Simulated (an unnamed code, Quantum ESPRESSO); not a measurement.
# Ballistic transmission: vacuum gap of 4.0 Å between two Pb(111) faces, part 3 of 4

How well does the junction conduct in the ballistic limit? It is: vacuum gap of 4.0 Å between two Pb(111) faces.

Quantum ESPRESSO 7.5; plane-wave DFT, PBE, GBRV ultrasoft pseudopotentials; cross-check by the unnamed code with PAW datasets.

So far. Step 2 (SCF with pw.x): The run needed 8 iterations to bring the estimated error under 1e-07 Ry; the largest force on any atom, held or free, is 0.14 eV/Å. Step 3 (Transmission with pwcond.x): At no point does T exceed the number of channels.

**4. Transmission with pwcond.x, with epsproj = 0.01**

Level of this step: transmission by pwcond, lead and junction from one cell; plane-wave DFT, PBE, GBRV ultrasoft pseudopotentials (Quantum ESPRESSO).

How much does a setting matter? One run is repeated with a change.

The input, cond.w.in:

```
&inputcond
  outdir = './out'
  prefixt = 'scf'
  tran_file = 'cond.w.dat'
  bdl = 2.4494897422
  bds = 10.1060855002
  ikind = 1
  ewind = 4.0
  epsproj = 0.01
  nz1 = 7
  energy0 = 0.4
  denergy = -0.4
/
19
  0.00000000 0.00000000 0.00694444
  0.00000000 0.08333333 0.04166667
  0.00000000 0.16666667 0.04166667
  0.00000000 0.25000000 0.04166667
  0.00000000 0.33333333 0.04166667
  0.00000000 0.41666667 0.04166667
  0.00000000 0.50000000 0.02083333
  0.08333333 0.16666667 0.04166667
  0.08333333 0.25000000 0.08333333
  0.08333333 0.33333333 0.08333333
  0.08333333 0.41666667 0.08333333
  0.08333333 0.50000000 0.08333333
  0.16666667 0.33333333 0.04166667
  0.16666667 0.41666667 0.08333333
  0.16666667 0.50000000 0.08333333
  0.16666667 0.58333333 0.04166667
  0.25000000 0.50000000 0.04166667
  0.25000000 0.58333333 0.08333333
  0.33333333 0.66666667 0.01388889
3
```

Started as:

```
> OMP_NUM_THREADS=1 mpirun -n 4 pwcond.x -in cond.w.in > cond.w.out
```

Output:

```text
[banner, memory and clock lines left out]
Program PWCOND v.7.5 starts
[citation notice left out]

[...]
./out/scf.save/

[...]
negative rho (up, down):  1.946E-01 0.000E+00
     Reading collected, re-writing distributed wavefunctions

===== INPUT FILE containing all the regions =====

     GEOMETRY:

     lattice parameter (alat)  =       6.7213  a.u.
     the volume                =    2657.4748 (a.u.)^3
     the cross section         =      39.1232 (a.u.)^2
     l of the unit cell        =      10.1061 (alat)
     number of atoms/cell      =           12
     number of atomic types    =            1

     crystal axes: (cart. coord. in units of alat)
               a(1) = (  1.0000  0.0000  0.0000 )
               a(2) = (  0.5000  0.8660  0.0000 )
               a(3) = (  0.0000  0.0000 10.1061 )

   Cartesian axes

     site n.     atom                  positions (alat units)
          1        Pb     tau(  1)=(  0.0000  0.0000 10.1061  )
          2        Pb     tau(  2)=(  0.5000  0.2887  0.8165  )
          3        Pb     tau(  3)=(  1.0000  0.5774  1.6330  )
          4        Pb     tau(  4)=(  0.0000  0.0000  2.4495  )
          5        Pb     tau(  5)=(  0.5000  0.2887  3.2660  )
          6        Pb     tau(  6)=(  1.0000  0.5774  4.0825  )
          7        Pb     tau(  7)=(  0.0000  0.0000  5.2071  )
          8        Pb     tau(  8)=(  0.5000  0.2887  6.0236  )
          9        Pb     tau(  9)=(  1.0000  0.5774  6.8401  )
         10        Pb     tau( 10)=(  0.0000  0.0000  7.6566  )
         11        Pb     tau( 11)=(  0.5000  0.2887  8.4731  )
         12        Pb     tau( 12)=(  1.0000  0.5774  9.2896  )

     nr1s                      =           27
     nr2s                      =           27
     nr3s                      =          288
     nr1sx                     =           27
     nr2sx                     =           27
     nr3sx                     =          288
     nr1                       =           32
     nr2                       =           32
     nr3                       =          320
     nr1x                      =           32
     nr2x                      =           32
     nr3x                      =          320

 _______________________________
  Radii of nonlocal spheres:

     type       ibeta     ang. mom.          radius (alat units)
       Pb         1         0                    0.3458
       Pb         2         0                    0.3458
       Pb         3         1                    0.3458
       Pb         4         1                    0.3458
       Pb         5         2                    0.3458
       Pb         6         2                    0.3458
----- General information -----

--- T calc. with identical leads (ikind=1) ---

     nrx                       =           27
     nry                       =           27
     nz1                       =            7

     energy0               =         4.0E-01
     denergy               =        -4.0E-01
     nenergy               =          3
     ecut2d                =         4.0E+01
     ewind                 =         4.0E+00
     epsproj               =         1.0E-02

     number of k_|| points=   19
                       cryst. coord.
        k(    1) = (   0.0000000   0.0000000), wk =   0.0069444
        k(    2) = (   0.0000000   0.0833333), wk =   0.0416667
[...]
k(   19) = (   0.3333333   0.6666667), wk =   0.0138889
----- Information about left/right lead -----

     nocros                   =           18
     noins                    =           36
     norb                     =           72
     norbf                    =          180
     nrz                      =           70

      iorb      type   ibeta   ang. mom.   m       position (alat)
        1        1       1        0        1   taunew(   1)=(  0.0000  0.0000  0.0000)
        2        1       2        0        1   taunew(   2)=(  0.0000  0.0000  0.0000)
[...]
72        1       6        2        5   taunew(  72)=(  0.0000  0.0000  2.4495)
    k slab    z(k)  z(k+1)     crossing(iorb=1,norb)
    1   0.0000 0.0350 0.0350   111111111111111111000000000000000000000000000000000000000000000000000000
    2   0.0350 0.0700 0.0350   111111111111111111000000000000000000000000000000000000000000000000000000
[...]
70   2.4145 2.4495 0.0350   000000000000000000000000000000000000000000000000000000111111111111111111
----- Information about scattering region -----

     noins                    =          144
     norb                     =          180
     norbf                    =          180
     nrz                      =          218

      iorb      type   ibeta   ang. mom.   m       position (alat)
        1        1       1        0        1   taunew(   1)=(  0.0000  0.0000  0.0000)
        2        1       2        0        1   taunew(   2)=(  0.0000  0.0000  0.0000)
[...]
180        1       6        2        5   taunew( 180)=(  0.0000  0.0000  7.6566)
 ngper, shell number =          121          15
 ngper, n2d =          121          52
---  E-Ef =    0.4000000  k =    0.0000000   0.0000000
---  ie =          1  ik =          1
 Nchannels of the left tip =            1
 Right moving states:
   k1(2pi/a)   k2(2pi/a)   E-Ef (eV)
   0.2286331  -0.0000025   0.4000000
 Left moving states:
   k1(2pi/a)   k2(2pi/a)   E-Ef (eV)
  -0.2286330  -0.0000025   0.4000000

 to transmit
 Band j to band i transmissions and reflections:
    j         i     |T_ij|^2    |R_ij|^2

    1 -->     1     0.78228     0.21772
   Total T_j, R_j =    0.78228  0.21772

E-Ef(ev), T(x2 spins) =    0.4000000   1.5645644
---  E-Ef =    0.0000000  k =    0.0000000   0.0000000
---  ie =          2  ik =          1
 Nchannels of the left tip =            1
 Right moving states:
   k1(2pi/a)   k2(2pi/a)   E-Ef (eV)
   0.1847455  -0.0000025   0.0000000
 Left moving states:
   k1(2pi/a)   k2(2pi/a)   E-Ef (eV)
  -0.1847455  -0.0000025   0.0000000

 to transmit
 Band j to band i transmissions and reflections:
    j         i     |T_ij|^2    |R_ij|^2

    1 -->     1     0.77595     0.22405
   Total T_j, R_j =    0.77595  0.22405

E-Ef(ev), T(x2 spins) =    0.0000000   1.5518921
---  E-Ef =   -0.4000000  k =    0.0000000   0.0000000
---  ie =          3  ik =          1
 Nchannels of the left tip =            1
 Right moving states:
   k1(2pi/a)   k2(2pi/a)   E-Ef (eV)
   0.1398260  -0.0000025  -0.4000000
 Left moving states:
   k1(2pi/a)   k2(2pi/a)   E-Ef (eV)
  -0.1398259  -0.0000025  -0.4000000

 to transmit
 Band j to band i transmissions and reflections:
    j         i     |T_ij|^2    |R_ij|^2

    1 -->     1     0.76635     0.23365
   Total T_j, R_j =    0.76635  0.23365

E-Ef(ev), T(x2 spins) =   -0.4000000   1.5327001
 ngper, shell number =          121          66
 ngper, n2d =          121          49
[... further energies and points left out ...]
---  E-Ef =    0.4000000  k =    0.3333333   0.6666667
---  ie =          1  ik =         19
 Nchannels of the left tip =            0
 Right moving states:
   k1(2pi/a)   k2(2pi/a)   E-Ef (eV)
 Left moving states:
   k1(2pi/a)   k2(2pi/a)   E-Ef (eV)

 to transmit
          E-Ef(ev), T =    0.4000000   0.0000000
---  E-Ef =    0.0000000  k =    0.3333333   0.6666667
---  ie =          2  ik =         19
 Nchannels of the left tip =            0
 Right moving states:
   k1(2pi/a)   k2(2pi/a)   E-Ef (eV)
 Left moving states:
   k1(2pi/a)   k2(2pi/a)   E-Ef (eV)

 to transmit
          E-Ef(ev), T =    0.0000000   0.0000000
---  E-Ef =   -0.4000000  k =    0.3333333   0.6666667
---  ie =          3  ik =         19
 Nchannels of the left tip =            3
 Right moving states:
   k1(2pi/a)   k2(2pi/a)   E-Ef (eV)
   0.3350401  -0.0000038  -0.4000000
   0.3374812  -0.0000031  -0.4000000
   0.3406741  -0.0000037  -0.4000000
 Left moving states:
   k1(2pi/a)   k2(2pi/a)   E-Ef (eV)
  -0.3350401  -0.0000038  -0.4000000
  -0.3374812  -0.0000031  -0.4000000
  -0.3406741  -0.0000037  -0.4000000

 to transmit
 Band j to band i transmissions and reflections:
    j         i     |T_ij|^2    |R_ij|^2

    1 -->     1     0.33072     0.66928
    1 -->     2     0.00000     0.00000
    1 -->     3     0.00000     0.00000
   Total T_j, R_j =    0.33072  0.66928

    2 -->     1     0.00000     0.00000
    2 -->     2     0.31620     0.68380
    2 -->     3     0.00000     0.00000
   Total T_j, R_j =    0.31620  0.68380

    3 -->     1     0.00000     0.00000
    3 -->     2     0.00000     0.00000
    3 -->     3     0.23118     0.76882
   Total T_j, R_j =    0.23118  0.76882

E-Ef(ev), T(x2 spins) =   -0.4000000   1.7561907
   T_tot     0.40000      0.13639E+01
   T_tot     0.00000      0.13183E+01
   T_tot    -0.40000      0.12083E+01

[...]
```

The changed values were drawn from a wide range, not chosen for quality; the comparison shows what they did here together.

Beside the run it was changed from:

```tsv
quantity	this run	unchanged run	difference
transmission at the Fermi level, one spin	0.6592	0.6595	-3.8e-4
lead channels at the Fermi level, one spin	1.340	1.340	0
```

Over all energies T moves by up to 0.0076, at -0.4 eV.

The physical values in this table move by up to 0.058 %.

**5. Transmission with pwcond.x, with ikind = 2**

One more run, with a changed input.

The input, cond.bad.in:

```
&inputcond
  outdir = './out'
  prefixt = 'scf'
  tran_file = 'cond.bad.dat'
  bdl = 2.4494897422
  bds = 10.1060855002
  ikind = 2
  ewind = 4.0
  epsproj = 1e-05
  nz1 = 7
  energy0 = 0.4
  denergy = -0.4
/
19
  0.00000000 0.00000000 0.00694444
  0.00000000 0.08333333 0.04166667
  0.00000000 0.16666667 0.04166667
  0.00000000 0.25000000 0.04166667
  0.00000000 0.33333333 0.04166667
  0.00000000 0.41666667 0.04166667
  0.00000000 0.50000000 0.02083333
  0.08333333 0.16666667 0.04166667
  0.08333333 0.25000000 0.08333333
  0.08333333 0.33333333 0.08333333
  0.08333333 0.41666667 0.08333333
  0.08333333 0.50000000 0.08333333
  0.16666667 0.33333333 0.04166667
  0.16666667 0.41666667 0.08333333
  0.16666667 0.50000000 0.08333333
  0.16666667 0.58333333 0.04166667
  0.25000000 0.50000000 0.04166667
  0.25000000 0.58333333 0.08333333
  0.33333333 0.66666667 0.01388889
3
```

Started as:

```
> OMP_NUM_THREADS=1 mpirun -n 4 pwcond.x -in cond.bad.in > cond.bad.out
```

Output:

```text
[banner, memory and clock lines left out]
Program PWCOND v.7.5 starts

          URL

     ./out/scf.save/

     IMPORTANT: XC functional enforced from input :
     Exchange-correlation= PBE
                           (   1   4   3   4   0   0   0)
     Any further DFT definition will be discarded
     Please, verify this is what you really want

     Check: negative core charge=   -0.000009

     negative rho (up, down):  1.946E-01 0.000E+00
     Reading collected, re-writing distributed wavefunctions
[MPI's abort notice left out]

===== INPUT FILE containing all the regions =====

     GEOMETRY:

     lattice parameter (alat)  =       6.7213  a.u.
     the volume                =    2657.4748 (a.u.)^3
     the cross section         =      39.1232 (a.u.)^2
     l of the unit cell        =      10.1061 (alat)
     number of atoms/cell      =           12
     number of atomic types    =            1

     crystal axes: (cart. coord. in units of alat)
               a(1) = (  1.0000  0.0000  0.0000 )
               a(2) = (  0.5000  0.8660  0.0000 )
               a(3) = (  0.0000  0.0000 10.1061 )

   Cartesian axes

     site n.     atom                  positions (alat units)
          1        Pb     tau(  1)=(  0.0000  0.0000 10.1061  )
          2        Pb     tau(  2)=(  0.5000  0.2887  0.8165  )
          3        Pb     tau(  3)=(  1.0000  0.5774  1.6330  )
          4        Pb     tau(  4)=(  0.0000  0.0000  2.4495  )
          5        Pb     tau(  5)=(  0.5000  0.2887  3.2660  )
          6        Pb     tau(  6)=(  1.0000  0.5774  4.0825  )
          7        Pb     tau(  7)=(  0.0000  0.0000  5.2071  )
          8        Pb     tau(  8)=(  0.5000  0.2887  6.0236  )
          9        Pb     tau(  9)=(  1.0000  0.5774  6.8401  )
         10        Pb     tau( 10)=(  0.0000  0.0000  7.6566  )
         11        Pb     tau( 11)=(  0.5000  0.2887  8.4731  )
         12        Pb     tau( 12)=(  1.0000  0.5774  9.2896  )

     nr1s                      =           27
     nr2s                      =           27
     nr3s                      =          288
     nr1sx                     =           27
     nr2sx                     =           27
     nr3sx                     =          288
     nr1                       =           32
     nr2                       =           32
     nr3                       =          320
     nr1x                      =           32
     nr2x                      =           32
     nr3x                      =          320

 _______________________________
  Radii of nonlocal spheres:

     type       ibeta     ang. mom.          radius (alat units)
       Pb         1         0                    0.3458
       Pb         2         0                    0.3458
       Pb         3         1                    0.3458
       Pb         4         1                    0.3458
       Pb         5         2                    0.3458
       Pb         6         2                    0.3458

 %%%%%%%%%%%%%%%%%%%%%%%%%%%%%%%%%%%%%%%%%%%%%%%%%%%%%%%%%%%%%%%%%%%%%%%%%%%%%%
     Error in routine init_orbitals (1):
     Too big atomic spheres
 %%%%%%%%%%%%%%%%%%%%%%%%%%%%%%%%%%%%%%%%%%%%%%%%%%%%%%%%%%%%%%%%%%%%%%%%%%%%%%

     stopping ...
[the rest left out]
```

The input was rejected at the start.

The program's message: “Error in routine init_orbitals (1): Too big atomic spheres”

The change that led to it: inputcond.ikind = 2.

The message: “init_orbitals (1): Too big atomic spheres”. ikind = 2 asks for a second, right-hand lead, for which no boundary (bdr) or run was given; ikind = 1 fits one lead on both sides.

(Part 3 of 4 ends here.)

[Logs are printed without paths, hosts, clocks, repeated set-up lines and the standing remarks that a program may print on its own settings, such as how far it seeks lower states.]

[Hosts, paths, dates, database ids (printed as entryN), source tags and the programs' standing remarks are cut or masked in the printed files.]

[Maps of the electrostatic potential energy from the unnamed code leave out the sawtooth potential of an applied field or a dipole correction, so their vacuum need not be flat; planar profiles and work functions include it.]
